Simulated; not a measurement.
# Cl on Pd(111): change of the work function, part 2 of 5

Wanted: Δφ(θ) for Cl/Pd(111), starting from the fcc site.

Plane-wave DFT, PBE, built-in PAW (the session's first sound run).

So far, work function, upper face (eV): step 2 (the clean slab) 5.27.

### Step 3. The covered slab, k-mesh 4×4×1, coverage 0.111 ML

System of this step: Cl/Pd(111). The cell holds 37 atoms: 36 Pd and 1 Cl. Its edges and angles: a = 8.252 Å, b = 8.252 Å, c = 26.814 Å, α = 90.0°, β = 90.0°, γ = 60.0°. Vacuum lies along c.

The clean slab as it ended is repeated in the plane and the adsorbate is set on one face; the cell's size fixes the coverage, and the k-mesh shrinks with it to keep the sampling density about even. Adsorbate and upper layers relax, since the dipole depends on the height.

Input file input.yaml:

```yaml
crystal:
  lattice:
    - [8.2519361365, 0.0, 0.0]
    - [4.1259680682, 7.1463863246, 0.0]
    - [0.0, 0.0, 26.8137506125]
  atoms:
    - { symbol: Pd, position: [0.0, 0.0, 0.33564868] }
    - { symbol: Pd, position: [0.1111111111, 0.1111111111, 0.4194076655] }
    - { symbol: Pd, position: [0.2222222222, 0.2222222222, 0.5049604933] }
    - { symbol: Pd, position: [0.0, 0.0, 0.5908766921] }
    - { symbol: Pd, position: [0.0, 0.3333333333, 0.33564868] }
    - { symbol: Pd, position: [0.1111111111, 0.4444444444, 0.4194076655] }
    - { symbol: Pd, position: [0.2222222222, 0.5555555556, 0.5049604933] }
    - { symbol: Pd, position: [0.0, 0.3333333333, 0.5908766921] }
    - { symbol: Pd, position: [0.0, 0.6666666667, 0.33564868] }
    - { symbol: Pd, position: [0.1111111111, 0.7777777778, 0.4194076655] }
    - { symbol: Pd, position: [0.2222222222, 0.8888888889, 0.5049604933] }
    - { symbol: Pd, position: [0.0, 0.6666666667, 0.5908766921] }
    - { symbol: Pd, position: [0.3333333333, 0.0, 0.33564868] }
    - { symbol: Pd, position: [0.4444444444, 0.1111111111, 0.4194076655] }
    - { symbol: Pd, position: [0.5555555556, 0.2222222222, 0.5049604933] }
    - { symbol: Pd, position: [0.3333333333, 0.0, 0.5908766921] }
    - { symbol: Pd, position: [0.3333333333, 0.3333333333, 0.33564868] }
    - { symbol: Pd, position: [0.4444444444, 0.4444444444, 0.4194076655] }
    - { symbol: Pd, position: [0.5555555556, 0.5555555556, 0.5049604933] }
    - { symbol: Pd, position: [0.3333333333, 0.3333333333, 0.5908766921] }
    - { symbol: Pd, position: [0.3333333333, 0.6666666667, 0.33564868] }
    - { symbol: Pd, position: [0.4444444444, 0.7777777778, 0.4194076655] }
    - { symbol: Pd, position: [0.5555555556, 0.8888888889, 0.5049604933] }
    - { symbol: Pd, position: [0.3333333333, 0.6666666667, 0.5908766921] }
    - { symbol: Pd, position: [0.6666666667, 0.0, 0.33564868] }
    - { symbol: Pd, position: [0.7777777778, 0.1111111111, 0.4194076655] }
    - { symbol: Pd, position: [0.8888888889, 0.2222222222, 0.5049604933] }
    - { symbol: Pd, position: [0.6666666667, 0.0, 0.5908766921] }
    - { symbol: Pd, position: [0.6666666667, 0.3333333333, 0.33564868] }
    - { symbol: Pd, position: [0.7777777778, 0.4444444444, 0.4194076655] }
    - { symbol: Pd, position: [0.8888888889, 0.5555555556, 0.5049604933] }
    - { symbol: Pd, position: [0.6666666667, 0.3333333333, 0.5908766921] }
    - { symbol: Pd, position: [0.6666666667, 0.6666666667, 0.33564868] }
    - { symbol: Pd, position: [0.7777777778, 0.7777777778, 0.4194076655] }
    - { symbol: Pd, position: [0.8888888889, 0.8888888889, 0.5049604933] }
    - { symbol: Pd, position: [0.6666666667, 0.6666666667, 0.5908766921] }
    - { symbol: Cl, position: [0.1111111111, 0.1111111111, 0.66435132] }
kpoints:
  mp_grid: { grid: [4, 4, 1] }
hamiltonian:
  xc: pbe
scf:
  occupations: { method: fermi_dirac, width: 0.1 }
  convergence: { dr2_threshold: 1.0e-08 }
efield:
  axis: 3
  dipole_correction: true
  ramp_position: 0.97
  ramp_width: 0.06
relax:
  f_tol: 0.02
  max_steps: 60
  constraints:
    - { sites: [0, 1, 4, 5, 8, 9, 12, 13, 16, 17, 20, 21, 24, 25, 28, 29, 32, 33] }
output:
  bader: true
  write_potential: true
  write_density: true
  volumetric_format: npy
```

Started as:

```console
$ dft run input.yaml --threads 4 --pin off --max-ram 12288MiB --backend cpu --events-out ev --progress --plain --runs-dir out
```

Numbers of over 12 decimals in the logs are rounded to 6 here.

The program printed:

```text
[...]
Crystal: 37 atoms, lattice volume = 1581.248 Å³
Basis set: ecut = 420 eV, 30839 PW (Γ), exchange–correlation on 120×120×360 points (8 copies of the dense FFT grid, shifted against one another)
Bands: 393, of which v1, the nominal top of the filled ones, is band 328 counted from 1 (327 counted from 0)
Symmetry: 6 space group operations
[...]
k-points: 4 of 16 (time reversal used)
[...]
SCF iter   1: F=—  HF=-252095.123932 eV  |F-HF|=—  |Δ(HF+E_count)|=         —  Δρ=9.40e-3  dr2=9.39e0  ethr=1.77e-3  p=-0.066 e·Å  D=-7.61e-3 V/Å  ΔV_dip=0.20 eV  dr2_dipole=5.40e-3  V_vac-E_F(+/−)=5.12/4.92 eV  ⟨swp⟩=7.2  Hψ=6714  notcnv=0  defer=90
[...]
SCF iter  14: F=-252094.868477 eV  HF=-252094.868477 eV  |F-HF|=3.86e-8  |Δ(HF+E_count)|=   3.70e-8  Δρ=2.51e-7  dr2=3.79e-9  ethr=1.53e-12  p=-0.076 e·Å  D=-8.67e-3 V/Å  ΔV_dip=0.23 eV  dr2_dipole=1.23e-12  V_vac-E_F(+/−)=5.48/5.25 eV  ⟨swp⟩=8.0  Hψ=9144  notcnv=0
SCF 1 converged in 14 iterations: F = -252094.868477 eV  dr2 = 3.79e-9
[...]
relax step   1: F+E_penalty+E_count = -252094.86847703 eV  Δ(F+E_penalty+E_count) = +0.000e0 eV  max|allowed force component| = 4.474e-1 eV/Å  Δτ_max = 0.0000 Å  (14 SCF iters, accepted)
[...]
SCF iter  13: F=-252094.937625 eV  HF=-252094.937625 eV  |F-HF|=9.49e-9  |Δ(HF+E_count)|=   4.43e-8  Δρ=2.72e-7  dr2=2.18e-9  ethr=1.53e-12  p=-0.058 e·Å  D=-6.68e-3 V/Å  ΔV_dip=0.18 eV  dr2_dipole=2.64e-11  V_vac-E_F(+/−)=5.42/5.24 eV  ⟨swp⟩=8.0  Hψ=9117  notcnv=0
SCF 2 converged in 13 iterations: F = -252094.937625 eV  dr2 = 2.18e-9
relax step   2: F+E_penalty+E_count = -252094.93762452 eV  Δ(F+E_penalty+E_count) = -6.915e-2 eV  max|allowed force component| = 3.687e-1 eV/Å  Δτ_max = 0.0592 Å  (13 SCF iters, accepted)
SCF iter   1: F=—  HF=-252094.962670 eV  |F-HF|=—  |Δ(HF+E_count)|=         —  Δρ=1.79e-3  dr2=2.04e-1  ethr=1.84e-4  p=-0.058 e·Å  D=-6.68e-3 V/Å  ΔV_dip=0.18 eV  dr2_dipole=5.34e-2  V_vac-E_F(+/−)=5.42/5.24 eV  ⟨swp⟩=3.5  Hψ=2979  notcnv=0  defer=152
[...]
SCF iter  12: F=-252094.951618 eV  HF=-252094.951618 eV  |F-HF|=2.92e-8  |Δ(HF+E_count)|=   1.35e-7  Δρ=4.64e-7  dr2=7.94e-9  ethr=1.53e-12  p=-0.029 e·Å  D=-3.28e-3 V/Å  ΔV_dip=0.09 eV  dr2_dipole=7.56e-10  V_vac-E_F(+/−)=5.33/5.24 eV  ⟨swp⟩=8.5  Hψ=9434  notcnv=0
SCF 3 converged in 12 iterations: F = -252094.951618 eV  dr2 = 7.94e-9
[...]
relax step   3: F+E_penalty+E_count = -252094.95161774 eV  Δ(F+E_penalty+E_count) = -1.399e-2 eV  max|allowed force component| = 1.095e-1 eV/Å  Δτ_max = 0.0834 Å  (12 SCF iters, accepted)
SCF iter   1: F=—  HF=-252094.951958 eV  |F-HF|=—  |Δ(HF+E_count)|=         —  Δρ=4.12e-4  dr2=1.08e-2  ethr=1.64e-5  p=-0.029 e·Å  D=-3.28e-3 V/Å  ΔV_dip=0.09 eV  dr2_dipole=3.03e-3  V_vac-E_F(+/−)=5.33/5.24 eV  ⟨swp⟩=2.5  Hψ=2704  notcnv=0  defer=152
[...]
SCF iter  11: F=-252094.952717 eV  HF=-252094.952717 eV  |F-HF|=1.99e-8  |Δ(HF+E_count)|=   1.93e-8  Δρ=2.51e-7  dr2=1.69e-9  ethr=1.53e-12  p=-0.035 e·Å  D=-3.95e-3 V/Å  ΔV_dip=0.11 eV  dr2_dipole=1.99e-13  V_vac-E_F(+/−)=5.35/5.24 eV  ⟨swp⟩=8.0  Hψ=9119  notcnv=0
SCF 4 converged in 11 iterations: F = -252094.952717 eV  dr2 = 1.69e-9
relax step   4: F+E_penalty+E_count = -252094.95271704 eV  Δ(F+E_penalty+E_count) = -1.099e-3 eV  max|allowed force component| = 4.131e-3 eV/Å  Δτ_max = 0.0189 Å  (11 SCF iters, accepted)
NSCF: frozen V_eff on 4 k-points
[...]
WARN: The output density's exchange-correlation potential varies sharply where the density is thin. Do not read a vacuum level from v_tot or v_xc, or from such a field of the output density. On a cell that repeats whose density bears no net charge and no dipole along the vacuum's axis use v_es (v_loc + v_h of the components); under efield.dipole_correction with no amplitude use v_es + v_field, which holds any externa [...]
SCF converged after 11 iterations
Free energy (F): -252094.952717 eV
[...]
Internal energy: -252092.489954 eV  (E = F + TS)
E sigma→0 (E₀):  -252093.721336 eV
Entropy (-TS):   -2.462763 eV (-66.561 meV/atom)
Fermi energy:    3.274721 eV
Dipole field:    D = -0.003951 V/Å  (p = -0.034526 e·Å, saw-weighted, corrected)
Work function:   Φ+ = 5.3494 eV   Φ− = 5.2434 eV
[...]
--- Forces (eV/Å), atoms counted from 1 ---
  atom   1  Pd     0.00097208     0.00056123    -0.31158236
  atom   2  Pd     0.00000000     0.00000000     0.33823911
  atom   3  Pd    -0.00158201    -0.00091337     0.00229640
  atom   4  Pd    -0.00028859    -0.00016662    -0.00149979
  atom   5  Pd     0.00000000    -0.00112247    -0.31158236
  atom   6  Pd    -0.04691667     0.02171059     0.31212057
  atom   7  Pd     0.00034583    -0.00019967     0.00001598
  atom   8  Pd    -0.00000000     0.00033324    -0.00149979
  atom   9  Pd     0.03825367    -0.02208577    -0.31053494
  atom  10  Pd    -0.04226026     0.02977574     0.31212057
  atom  11  Pd    -0.00000000     0.00182674     0.00229640
  atom  12  Pd     0.00145390    -0.00083941    -0.00092214
  atom  13  Pd    -0.00097208     0.00056123    -0.31158236
  atom  14  Pd    -0.00465641    -0.05148633     0.31212057
  atom  15  Pd    -0.00000000     0.00039934     0.00001598
  atom  16  Pd     0.00028859    -0.00016662    -0.00149979
  atom  17  Pd     0.01876218     0.01083235    -0.33387354
  atom  18  Pd     0.00000000     0.00000000     0.26880527
  atom  19  Pd    -0.00034583    -0.00019967     0.00001598
  atom  20  Pd    -0.00168674    -0.00097384    -0.00252625
  atom  21  Pd     0.00000000    -0.02166470    -0.33387354
  atom  22  Pd     0.04226026     0.02977574     0.31212057
  atom  23  Pd     0.00015141    -0.00008741     0.00111109
  atom  24  Pd    -0.00000000     0.00194768    -0.00252625
  atom  25  Pd    -0.00000000     0.04417153    -0.31053494
  atom  26  Pd     0.00465641    -0.05148633     0.31212057
  atom  27  Pd     0.00158201    -0.00091337     0.00229640
  atom  28  Pd    -0.00000000     0.00167882    -0.00092214
  atom  29  Pd    -0.01876218     0.01083235    -0.33387354
  atom  30  Pd     0.04691667     0.02171059     0.31212057
  atom  31  Pd    -0.00000000     0.00017483     0.00111109
  atom  32  Pd     0.00168674    -0.00097384    -0.00252625
  atom  33  Pd    -0.03825367    -0.02208577    -0.31053494
  atom  34  Pd     0.00000000     0.00000000     0.38862747
  atom  35  Pd    -0.00015141    -0.00008741     0.00111109
  atom  36  Pd    -0.00145390    -0.00083941    -0.00092214
  atom  37  Cl     0.00000000     0.00000000     0.00413062
  max |Σ_I F_I| component: 2.07e-5 eV/Å
--- Band table (eV) ---
  k-point 0: bands = [... 324 lower, 2.9641, 3.0103, 3.0103, 3.0257, 3.0341, 3.0833, 3.0833, 3.1143, ... 61 higher]
  k-point 1: bands = [... 324 lower, 3.1326, 3.1563, 3.1576, 3.1930, 3.2209, 3.2651, 3.2691, 3.2766, ... 61 higher]
  k-point 2: bands = [... 324 lower, 3.2312, 3.2462, 3.3047, 3.3053, 3.3275, 3.4158, 3.4254, 3.4325, ... 61 higher]
  k-point 3: bands = [... 324 lower, 3.2452, 3.2622, 3.2904, 3.2967, 3.3071, 3.3186, 3.3410, 3.4378, ... 61 higher]
--- Relaxed structure (4 steps of the walk, 4 accepted, 0 SCFs on fresh bases) ---
  F+E_penalty+E_count = -252094.95271704 eV   max|allowed force component| = 4.131e-3 eV/Å
  atoms:
    - { symbol: Pd, position: [1.1111113280699722e-11, 1.1111113280699722e-11, 0.335649] }
    - { symbol: Pd, position: [0.111111, 0.111111, 0.419408] }
    - { symbol: Pd, position: [0.222132, 0.222132, 0.504822] }
    - { symbol: Pd, position: [-0.00364254, -0.00364254, 0.591897] }
    - { symbol: Pd, position: [1.1111084274872951e-11, 0.333333, 0.335649] }
    - { symbol: Pd, position: [0.111111, 0.444444, 0.419408] }
    - { symbol: Pd, position: [0.222016, 0.555659, 0.504557] }
    - { symbol: Pd, position: [-0.00364254, 0.340618, 0.591897] }
    - { symbol: Pd, position: [-2.2222224060897133e-11, 0.666667, 0.335649] }
    - { symbol: Pd, position: [0.111111, 0.777778, 0.419408] }
    - { symbol: Pd, position: [0.222132, 0.889069, 0.504822] }
    - { symbol: Pd, position: [-2.7269426840781374e-5, 0.666680, 0.591051] }
    - { symbol: Pd, position: [0.333333, 1.1111113280699722e-11, 0.335649] }
    - { symbol: Pd, position: [0.444444, 0.111111, 0.419408] }
    - { symbol: Pd, position: [0.555659, 0.222016, 0.504557] }
    - { symbol: Pd, position: [0.340618, -0.00364254, 0.591897] }
    - { symbol: Pd, position: [0.333333, 0.333333, 0.335649] }
    - { symbol: Pd, position: [0.444444, 0.444444, 0.419408] }
    - { symbol: Pd, position: [0.555659, 0.555659, 0.504557] }
    - { symbol: Pd, position: [0.334478, 0.334478, 0.590177] }
    - { symbol: Pd, position: [0.333333, 0.666667, 0.335649] }
    - { symbol: Pd, position: [0.444444, 0.777778, 0.419408] }
    - { symbol: Pd, position: [0.554082, 0.889626, 0.505798] }
    - { symbol: Pd, position: [0.334478, 0.664377, 0.590177] }
    - { symbol: Pd, position: [0.666667, -2.2222204306928902e-11, 0.335649] }
    - { symbol: Pd, position: [0.777778, 0.111111, 0.419408] }
    - { symbol: Pd, position: [0.889069, 0.222132, 0.504822] }
    - { symbol: Pd, position: [0.666680, -2.7269426840819105e-5, 0.591051] }
    - { symbol: Pd, position: [0.666667, 0.333333, 0.335649] }
    - { symbol: Pd, position: [0.777778, 0.444444, 0.419408] }
    - { symbol: Pd, position: [0.889626, 0.554082, 0.505798] }
    - { symbol: Pd, position: [0.664377, 0.334478, 0.590177] }
    - { symbol: Pd, position: [0.666667, 0.666667, 0.335649] }
    - { symbol: Pd, position: [0.777778, 0.777778, 0.419408] }
    - { symbol: Pd, position: [0.889626, 0.889626, 0.505798] }
    - { symbol: Pd, position: [0.666680, 0.666680, 0.591051] }
    - { symbol: Cl, position: [0.111111, 0.111111, 0.659834] }
--- Bader charges: 37 sites ---
  site symbol  charge [e]  shift [e]
     0     Pd     -0.0305     0.0000
     1     Pd      0.0322     0.0000
     2     Pd      0.0205     0.0000
     3     Pd      0.0835     0.0014
     4     Pd     -0.0305     0.0000
     5     Pd      0.0321     0.0000
     6     Pd      0.0289     0.0000
     7     Pd      0.0835     0.0014
     8     Pd     -0.0268     0.0000
     9     Pd      0.0321     0.0000
    10     Pd      0.0205     0.0000
    11     Pd     -0.0191     0.0000
    12     Pd     -0.0305     0.0000
    13     Pd      0.0321     0.0000
    14     Pd      0.0289     0.0000
    15     Pd      0.0836     0.0014
    16     Pd     -0.0302     0.0000
    17     Pd      0.0328     0.0000
    18     Pd      0.0289     0.0000
    19     Pd     -0.0135     0.0000
    20     Pd     -0.0302     0.0000
    21     Pd      0.0321     0.0000
    22     Pd      0.0157     0.0000
    23     Pd     -0.0135     0.0000
    24     Pd     -0.0268     0.0000
    25     Pd      0.0321     0.0000
    26     Pd      0.0205     0.0000
    27     Pd     -0.0191     0.0000
    28     Pd     -0.0302     0.0000
    29     Pd      0.0321     0.0000
    30     Pd      0.0157     0.0000
    31     Pd     -0.0135     0.0000
    32     Pd     -0.0268     0.0000
    33     Pd      0.0176     0.0000
    34     Pd      0.0157     0.0000
    35     Pd     -0.0191     0.0000
    36     Cl     -0.3609     0.0043
  estimated error of the sums over rays = 3.7e-4 e
```

Wall time 11 min (4 threads of Arm Neoverse V2, shared host); peak memory 10 GiB.

This run has no spin polarisation although its electron count is odd.

The steps of the relaxation:

```
step  energy less that of the first step (eV)  largest force component (eV/Å)
   1                                   0.0000                          0.4474
   2                                  -0.0691                          0.3687
   3                                  -0.0831                          0.1095
   4                                  -0.0842                          0.0041
```

Forces are held to the 6 operations that the run works with; a distortion that breaks them can't arise in this run.

The atoms that moved most (Å):

```
atom      dx      dy      dz  length
Cl37   0.000   0.000  -0.121   0.121
 Pd8   0.000   0.052   0.027   0.059
Pd16   0.045  -0.026   0.027   0.059
 Pd4  -0.045  -0.026   0.027   0.059
Pd20   0.014   0.008  -0.019   0.025
Pd32  -0.014   0.008  -0.019   0.025
Pd24   0.000  -0.016  -0.019   0.025
Pd35   0.009   0.005   0.022   0.025
```

Final coordinates:

```cif
data_structure
_symmetry_space_group_name_H-M 'P 1'
_symmetry_Int_Tables_number 1
_cell_length_a 8.2519
_cell_length_b 8.2519
_cell_length_c 26.8138
_cell_angle_alpha 90.000
_cell_angle_beta 90.000
_cell_angle_gamma 60.000
_cell_volume 1581.25
loop_
_atom_site_label
_atom_site_type_symbol
_atom_site_fract_x
_atom_site_fract_y
_atom_site_fract_z
_atom_site_occupancy
Pd1 Pd 0.00000 0.00000 0.33565 1
Pd2 Pd 0.11111 0.11111 0.41941 1
Pd3 Pd 0.22213 0.22213 0.50482 1
Pd4 Pd 0.99636 0.99636 0.59190 1
Pd5 Pd 0.00000 0.33333 0.33565 1
Pd6 Pd 0.11111 0.44444 0.41941 1
Pd7 Pd 0.22202 0.55566 0.50456 1
Pd8 Pd 0.99636 0.34062 0.59190 1
Pd9 Pd 0.00000 0.66667 0.33565 1
Pd10 Pd 0.11111 0.77778 0.41941 1
Pd11 Pd 0.22213 0.88907 0.50482 1
Pd12 Pd 0.99997 0.66668 0.59105 1
Pd13 Pd 0.33333 0.00000 0.33565 1
Pd14 Pd 0.44444 0.11111 0.41941 1
Pd15 Pd 0.55566 0.22202 0.50456 1
Pd16 Pd 0.34062 0.99636 0.59190 1
Pd17 Pd 0.33333 0.33333 0.33565 1
Pd18 Pd 0.44444 0.44444 0.41941 1
Pd19 Pd 0.55566 0.55566 0.50456 1
Pd20 Pd 0.33448 0.33448 0.59018 1
Pd21 Pd 0.33333 0.66667 0.33565 1
Pd22 Pd 0.44444 0.77778 0.41941 1
Pd23 Pd 0.55408 0.88963 0.50580 1
Pd24 Pd 0.33448 0.66438 0.59018 1
Pd25 Pd 0.66667 0.00000 0.33565 1
Pd26 Pd 0.77778 0.11111 0.41941 1
Pd27 Pd 0.88907 0.22213 0.50482 1
Pd28 Pd 0.66668 0.99997 0.59105 1
Pd29 Pd 0.66667 0.33333 0.33565 1
Pd30 Pd 0.77778 0.44444 0.41941 1
Pd31 Pd 0.88963 0.55408 0.50580 1
Pd32 Pd 0.66438 0.33448 0.59018 1
Pd33 Pd 0.66667 0.66667 0.33565 1
Pd34 Pd 0.77778 0.77778 0.41941 1
Pd35 Pd 0.88963 0.88963 0.50580 1
Pd36 Pd 0.66668 0.66668 0.59105 1
Cl37 Cl 0.11111 0.11111 0.65983 1
```

Numbers from this step:

```yaml
energy_at_zero_smearing: -252093.7213 eV
work_function_upper_face: 5.349 eV
work_function_lower_face: 5.243 eV
dipole_along_the_normal: -0.03453 e·Å
step_between_the_vacuum_levels: 0.1059 eV
```

Running mean over 2.246 Å of the planar mean; the ramp of the sawtooth is left out. Electron's electrostatic potential energy less the Fermi level against z:

```
z (Å)  electron's electrostatic potential energy less the Fermi level (eV)
    4                                                                 5.24
    5                                                                 5.24
    6                                                                 5.19
    7                                                                 4.40
    8                                                                -3.11
    9                                                                -8.25
   10                                                                -8.48
   11                                                                -8.56
   12                                                                -8.23
   13                                                                -8.34
   14                                                                -8.30
   15                                                                -7.98
   16                                                                -8.23
   17                                                                -2.43
   18                                                                 3.70
   19                                                                 4.91
   20                                                                 5.33
   21                                                                 5.35
   22                                                                 5.35
   23                                                                 5.35
```

The relaxation took 4 steps and lowered the energy by 0.084 eV; the largest force on the free atoms ends at 0.0041 eV/Å.

The covered face has 5.35 eV, +0.08 eV against the clean one; the bare back face has moved by -0.01 eV, a measure of how thin the slab is.

(Continued in part 3 of 5.)

[Logs are printed without paths, hosts, clocks, repeated set-up lines and the standing remarks that a program may print on its own settings, such as how far it seeks lower states.]

[Hosts, paths, dates, database ids (printed as entryN), source tags and the programs' standing remarks are cut or masked in the printed files.]

[Maps of the electrostatic potential energy from the program leave out the sawtooth potential of an applied field or a dipole correction, so their vacuum need not be flat; planar profiles and work functions include it.]
